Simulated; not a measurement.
# Quasiparticle gap of RuIBr (1T monolayer (Janus)), part 2 of 2

Aim: the quasiparticle gap of RuIBr (1T monolayer (Janus)), starting from PBE.

PBE, then G0W0 on it, plane waves, PAW. Known limits of the many-body steps: finite bands, screening cutoff and k mesh; no spin-orbit coupling in G0W0; no spin polarisation; screening cutoff under 40 eV in some runs; crude mesh.

So far. Step 2 (The PBE band structure): Over mesh and path the gap is 1.147 eV, from k = (0.200, 0.000, 0.000) to k = (0.250, 0.000, 0.000). The least direct gap found is 1.165 eV, at k = (0.250, 0.000, 0.000). On the 6×6×1 mesh alone the same run gives 1.255 eV, so that mesh misses an edge of PBE: 1.255 − 1.147 = +0.108 eV. The program's warnings for this run: xc potential rough in thin density.

In doubt: masses and optical values from hybrid runs of this build are listed as unsure (in some of the runs), which bears on the screening that GW takes from such a start.

**4. Spin-orbit coupling in PBE**

This run has two-component orbitals with spin-orbit coupling.

This step: DFT, PBE with spin-orbit coupling, plane waves, PAW.

File input.yaml:

```yaml
crystal:
  lattice:
    - [3.9048318682, 0.0, 0.0]
    - [-1.9524159341, 3.3816835953, 0.0]
    - [0.0, 0.0, 28.7]
  atoms:
    - { symbol: Ru, position: [0.0, 0.0, 0.4991747344] }
    - { symbol: Br, position: [0.3333333333, 0.6666666667, 0.547480583] }
    - { symbol: I, position: [0.6666666667, 0.3333333333, 0.452519417] }
  periodic: [true, true, false]
kpoints:
  mp_grid: { grid: [6, 6, 1] }
  band_path:
    path:
      - [0, 0, 0]
      - [0.5, 0, 0]
      - [0.3333333333333, 0.3333333333333, 0]
      - [0, 0, 0]
    npoints: 10
hamiltonian:
  xc: pbe
scf:
  occupations: { method: fermi_dirac, width: 0.02 }
  n_extra_bands: 10
magnetization:
  noncollinear: true
  spin_orbit: true
output:
  eigenvalues: true
```

Command:

```
dft run input.yaml --threads 8 --pin off --max-ram 13824MiB --backend cpu --events-out ev --progress --plain --runs-dir out
```

Numbers of over 12 decimals in the logs are rounded to 6 here.

The program printed:

```text
[...]
non-collinear run that drives no moment, with spin-orbit: no starting moment large enough to seed its density (crystal.atoms[].spin), no starting occupations that ask for one, no magnetisation constraint and no magnetic field, so the semilocal B_xc is pinned to zero
Crystal: 3 atoms, lattice volume = 378.981 Å³
Basis set: ecut = 420 eV, 7487 PW (Γ)
Bands: 50, of which v1, the nominal top of the filled ones, is band 40 counted from 1 (39 counted from 0)
Symmetry: 6 space group operations + 6 with time reversal
[...]
k-points: 7 of 36 (time reversal used)
Projection manifold: j_resolved (fully-relativistic pseudo-atomic orbitals)
[...]
SCF iter   1: F=—  HF=-16180.067797 eV  |F-HF|=—  |Δ(HF+E_count)|=         —  Δρ=2.74e-2  dr2=1.29e0  dr2_m=0.00e0 (ungated)  ethr=3.10e-3  |M|=0.00e0 ∫|m|=0.00e0 μB  |m|>n=0.0e0 m-floor=0.0e0 τ_xc=0.0e0  β_m=0.30  ⟨swp⟩=22.7  Hψ=2953  notcnv=0
[...]
spin=Noncollinear: Resta preconditioning applied to the charge; magnetization (m_x, m_y, m_z) channels mix plain (no charge-response kernel on spin).
SCF iter   2: F=—  HF=-16179.885105 eV  |F-HF|=—  |Δ(HF+E_count)|=   1.83e-1  Δρ=1.95e-2  dr2=4.84e-1  dr2_m=0.00e0 (ungated)  ethr=3.10e-3  |M|=0.00e0 ∫|m|=0.00e0 μB  |m|>n=0.0e0 m-floor=0.0e0 τ_xc=0.0e0  β_m=0.49  ⟨swp⟩=2.3  Hψ=440  notcnv=0  defer=42
[...]
SCF iter  10: F=-16179.813820 eV  HF=-16179.813820 eV  |F-HF|=2.73e-8  |Δ(HF+E_count)|=   1.18e-7  Δρ=2.25e-6  dr2=4.18e-8  dr2_m=0.00e0 (ungated)  ethr=2.50e-10  |M|=0.00e0 ∫|m|=0.00e0 μB  |m|>n=0.0e0 m-floor=0.0e0 τ_xc=0.0e0  ⟨swp⟩=26.6  Hψ=2190  notcnv=0
SCF 1 converged in 10 iterations: F = -16179.813820 eV  dr2 = 4.18e-8
[...]
SCF converged after 10 iterations
Magnetization: |M| = 0.0000 μB,  M = (+0.0000, +0.0000, +0.0000) μB
Absolute magnetization: 0.0000 μB (∫|m|)
  site 0: m = (+0.0000, +0.0000, +0.0000) μB, |m| = 0.0000 μB  (R = 1.08 Å)
  site 1: m = (+0.0000, +0.0000, +0.0000) μB, |m| = 0.0000 μB  (R = 1.09 Å)
  site 2: m = (+0.0000, +0.0000, +0.0000) μB, |m| = 0.0000 μB  (R = 1.08 Å)
Free energy (F): -16179.813820 eV
[...]
Internal energy: -16179.813820 eV  (E = F + TS)
E sigma→0 (E₀):  -16179.813820 eV
Fermi energy:    -4.126029 eV
[...]
--- Band table (eV; the first three rows and the last of 7) ---
  k-point 0: bands = [... 36 lower, -5.8533, -5.8533, -4.9470, -4.9470, -2.7925, -2.7925, -2.5412, -2.5412, ... 6 higher]
  k-point 1: bands = [... 36 lower, -5.3551, -5.3449, -4.7743, -4.7347, -3.4746, -3.4631, -2.9146, -2.8923, ... 6 higher]
  k-point 2: bands = [... 36 lower, -5.1981, -5.1980, -4.8777, -4.8447, -3.3933, -3.3903, -2.9703, -2.9527, ... 6 higher]
  k-point 6: bands = [... 36 lower, -5.1069, -5.0009, -4.8961, -4.8851, -3.5292, -3.5084, -3.2380, -3.1812, ... 6 higher]
  ° read free of the cell's end (the report's vacuum.weakly_bound_levels)
```

Wall time 21 s (8 threads of Arm Neoverse V1, shared host); peak memory 2.1 GiB.

Numbers from this step:

| Property | Result |
| --- | --- |
| filled bands | 40 |
| gap | 1.105 eV |
| valence top at | k = (0.200, 0.000, 0.000) |
| conduction bottom at | k = (0.250, 0.000, 0.000) |
| least direct gap | 1.120 eV |
| cell height | 28.70 Å |
| thickness between outer atoms | 2.725 Å |
| ionisation potential (top face) | 5.139 eV |
| electron affinity (top face) | 4.034 eV |

Over mesh and path the gap is 1.105 eV, from k = (0.200, 0.000, 0.000) to k = (0.250, 0.000, 0.000). The least direct gap found is 1.120 eV, at k = (0.250, 0.000, 0.000). On the 6×6×1 mesh alone the same run gives 1.205 eV, so that mesh misses an edge of PBE+SOC: 1.205 − 1.105 = +0.100 eV. PBE+SOC against PBE: 1.105 − 1.147 = −0.042 eV, with the same mesh, set of files (read in its fully relativistic form for the spin-orbit run) and cutoff, and both edges at the same k points.

**5. The runs together**

Each gap is the least one over the points named; times are wall times on shared hosts, not benchmarks. A G0W0 time includes the run's own self-consistent start. Rows marked * are further runs, not shown as steps, whose inputs differ from the G0W0 step on the same start in the columns given; solver thresholds can differ too. Rows marked ? have an edge level that the program doubts.

| level | mesh | files, cutoff | bands summed, screening | points | gap (eV) | valence top | conduction bottom | least direct gap (eV) | time |
| --- | --- | --- | --- | --- | --- | --- | --- | --- | --- |
| PBE | 6×6×1 | soft_2 PAW, 420 eV | - | mesh and path | 1.147 | (0.200, 0.000, 0.000) | (0.250, 0.000, 0.000) | 1.165 | 3.8 s |
| PBE+SOC | 6×6×1 | soft_2 PAW, 420 eV | - | mesh and path | 1.105 | (0.200, 0.000, 0.000) | (0.250, 0.000, 0.000) | 1.120 | 21 s |
| G0W0@PBE*? | 6×6×1 | soft_2 PAW, 420 eV | 102, 21 eV | all 7 irreducible mesh points | 2.265 | (0.000, 0.167, 0.000) | (0.000, 0.167, 0.000) | 2.265 | 14 s |
| G0W0@PBE*? | 6×6×1 | soft_2 PAW, 420 eV | 254, 42 eV | all 7 irreducible mesh points | 2.177 | (0.000, 0.167, 0.000) | (0.333, 0.333, 0.000) | 2.191 | 48 s |
| G0W0@PBE | 6×6×1 | soft_2 PAW, 420 eV | 523, 70 eV | all 7 irreducible mesh points | 2.174 | (0.000, 0.167, 0.000) | (0.333, 0.333, 0.000) | 2.188 | 3.6 min |
| G0W0@PBE* | 6×6×1 | soft_2 PAW, 420 eV | 945, 105 eV | all 7 irreducible mesh points | 2.190 | (0.000, 0.167, 0.000) | (0.333, 0.333, 0.000) | 2.200 | 15 min |
| G0W0@PBE*? | 9×9×1 | soft_2 PAW, 420 eV | 254, 42 eV | all 12 irreducible mesh points | 2.027 | (0.000, 0.222, 0.000) | (0.000, 0.222, 0.000) | 2.027 | 2.6 min |
| G0W0@PBE*? | 3×3×1 | soft_2 PAW, 420 eV | 254, 42 eV | all 3 irreducible mesh points | 2.262 | (0.000, 0.333, 0.000) | (0.333, 0.333, 0.000) | 2.346 | 15 s |

**6. Results**

```json
{"PBE gap over mesh and path": "1.147 eV, from k = (0.200, 0.000, 0.000) to k = (0.250, 0.000, 0.000)", "G0W0@PBE gap over all 7 irreducible mesh points": "2.174 eV, from k = (0.000, 0.167, 0.000) to k = (0.333, 0.333, 0.000)", "PBE+SOC gap over mesh and path": "1.105 eV", "GW settings": "6×6×1 mesh, 503 empty bands, screening to 70 eV", "known limits": "finite bands, screening cutoff and k mesh; no spin-orbit coupling in G0W0; no spin polarisation; screening cutoff under 40 eV in some runs; crude mesh"}
```

Over all 7 irreducible mesh points the G0W0 gap is 2.174 eV, from k = (0.000, 0.167, 0.000) to k = (0.333, 0.333, 0.000). The PBE gap of this run on the mesh is 1.255 eV. The two states that bound the G0W0 gap lie that far apart at the start, so the correction of the gap is 2.174 − 1.255 = +0.919 eV. The valence state moves by −4.869 − (−4.782) = −0.087 eV and the conduction state by −2.695 − (−3.527) = +0.832 eV, on the run's own scale; how far single levels stand from their limit in bands is not shown. Over mesh and path, PBE puts the valence top at k = (0.200, 0.000, 0.000) and conduction bottom at k = (0.250, 0.000, 0.000), where no G0W0 correction was computed. The G0W0 gap over the whole zone is therefore not known from this run; at its settings it can only be equal to or under the 2.174 eV found, and no correction is carried over from another point. For the start itself the gap is 1.147 eV over mesh and path and 1.255 eV on the mesh of the G0W0 run. From 102 bands and 21 eV to 945 bands and 105 eV the gap moves by 2.190 − 2.265 = −0.075 eV (rung by rung 2.265, 2.177, 2.174, 2.190 eV); bands and screening cutoff rise together, so their parts are not told apart. The states that bound the gap change along the series, so no limit is drawn and it is not known. With the 9×9×1 mesh in place of the 6×6×1 mesh and all else as in the G0W0@PBE row with 254 bands, the gap differs by 2.027 − 2.177 = −0.150 eV, and that of the start by 1.148 − 1.255 = −0.107 eV; an edge lies at another k point, so this need not be the shift of one pair of states. The program doubts an edge level of G0W0@PBE with 254 bands (9×9×1, soft_2 PAW). The program doubts an edge level of G0W0@PBE with 254 bands (6×6×1, soft_2 PAW). With the 3×3×1 mesh in place of the 6×6×1 mesh and all else as in the G0W0@PBE row with 254 bands, the gap differs by 2.262 − 2.177 = +0.085 eV, and that of the start by 1.367 − 1.255 = +0.112 eV; an edge lies at another k point, so this need not be the shift of one pair of states. The program doubts an edge level of G0W0@PBE with 254 bands (3×3×1, soft_2 PAW). The program doubts an edge level of G0W0@PBE with 254 bands (6×6×1, soft_2 PAW). G0W0 on other starts in this series, not shown as steps and not all at these settings: 3.492 eV on HSE06 (6×6×1, soft_2 PAW, 254 bands, 42 eV). PBE+SOC against PBE: 1.105 − 1.147 = −0.042 eV, with the same mesh, set of files (read in its fully relativistic form for the spin-orbit run) and cutoff, and both edges at the same k points. What spin-orbit coupling does to the G0W0 levels was not computed, so no sum with the G0W0 gap is formed. For the G0W0 step: the program marks 2 of the 28 corrected levels as in doubt (Z under floor, energies apart), neither edge state among them. The G0W0 runs are scalar-relativistic. The runs have no spin polarisation, and the cell holds Ru; whether a magnetic state lies lower is not shown here. Where d states form a band edge, one-shot GW is known to depend on its start; the orbital character of the edges was not analysed here. G0W0 is shown with one set of atomic data (soft_2 PAW), so the error from the files is not known here. A screening cutoff under 40 eV is crude: G0W0@PBE with 102 bands at 21 eV. The 3×3×1 mesh is crude for this cell: the images of its supercell lie only 12 Å apart.

[Paths, hosts, dates, memory and timing lines, banners, echoed tables and standing remarks are left out of the program output.]

[Logs are printed without paths, hosts, clocks, repeated set-up lines and the standing remarks that a program may print on its own settings, such as how far it seeks lower states.]

[Runs of the session that timed out or met a known fault of the program may be left out.]

[Cells called generated may have been cut or substituted from an entry of the Crystallography Open Database or the Materials Project.]

[Hosts, paths, dates, database ids (printed as entryN), source tags and the programs' standing remarks are cut or masked in the printed files.]
